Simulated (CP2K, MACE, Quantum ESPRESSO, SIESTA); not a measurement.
# Counterpoise by hand: Cu(111) on W(110), film 2.1 A thick (32 atoms), CP2K double zeta, PBE+D3(BJ)

The cell holds 32 atoms (20 W and 12 Cu). Recipe: Cu(111) slab, 2 repeats (2.1 Å between outer planes), strained in the plane by up to 3.3 % to a cell of 36 Å^2 of W(110) (4 repeats); 14 Å of vacuum, lowest layers held; starting gap 2.2 Å. Of 4 lateral registries the lowest after a short relaxation was kept. Relaxed with the MACE-MP-0b2 potential. Lattice constants are starting values near those of PBE.

Calculated with CP2K 2026.2: PBE+D3(BJ); DZVP-MOLOPT-SR, GTH-PBE potentials, 800 Ry; k-points 2×1×1. All runs use one cell and frozen positions; the face is 35.87 Å².

| run | free energy (eV) |
| --- | --- |
| whole cell | -52860.449 |
| lower part alone | -37137.890 |
| upper part alone | -15710.998 |
| lower part, with the upper part's basis functions | -37137.999 |
| upper part, with the lower part's basis functions | -15711.060 |

Task: Find the interaction energy per area with and without counterpoise, and the basis set superposition error of each part.

Worked:

Uncorrected: -52860.449 − (-37137.890) − (-15710.998) = -11.561 eV, or -322.3 meV/Å².

The added functions change the lower part by -37137.999 − (-37137.890) = -0.109 eV and the upper part by -15711.060 − (-15710.998) = -0.062 eV, both downwards, as a larger basis should.

Counterpoise: -52860.449 − (-37137.999) − (-15711.060) = -11.390 eV, or -317.6 meV/Å².

A plane-wave run of the same three cells (Quantum ESPRESSO, PBE+D3(BJ); plane waves, SSSP efficiency, 60/480 Ry; k-points 2×1×1), whose basis doesn't follow the atoms, gives -11.695 eV, or -326.1 meV/Å². The uncorrected value lies 3.7 meV/Å² from it and the corrected one 8.5, on the same side.

Limits: the two programs also differ in potentials, and the geometry isn't a DFT minimum.

Wall times in the study that this comes from, which may hold more runs than are used here (PBE+D3(BJ), k-mesh 2×1×1), on shared hosts:

| program | run | formula | atoms | basis | hardware | runs | wall time |
| --- | --- | --- | --- | --- | --- | --- | --- |
| Quantum ESPRESSO's pw.x | SCF | Cu3W5 | 32 | – | 4 MPI ranks of Arm Neoverse V2 | 1 | 18 min |
| Quantum ESPRESSO's pw.x | SCF | W | 20 | – | 4 MPI ranks of Arm Neoverse V2 | 1 | 6.3 min |
| Quantum ESPRESSO's pw.x | SCF | Cu | 12 | – | 4 MPI ranks of Arm Neoverse V2 | 1 | 2.8 min |

[Hosts, paths, dates, database ids (printed as entryN), source tags and the programs' standing remarks are cut or masked in the printed files.]

[This study's Quantum ESPRESSO runs used version 7.5.]
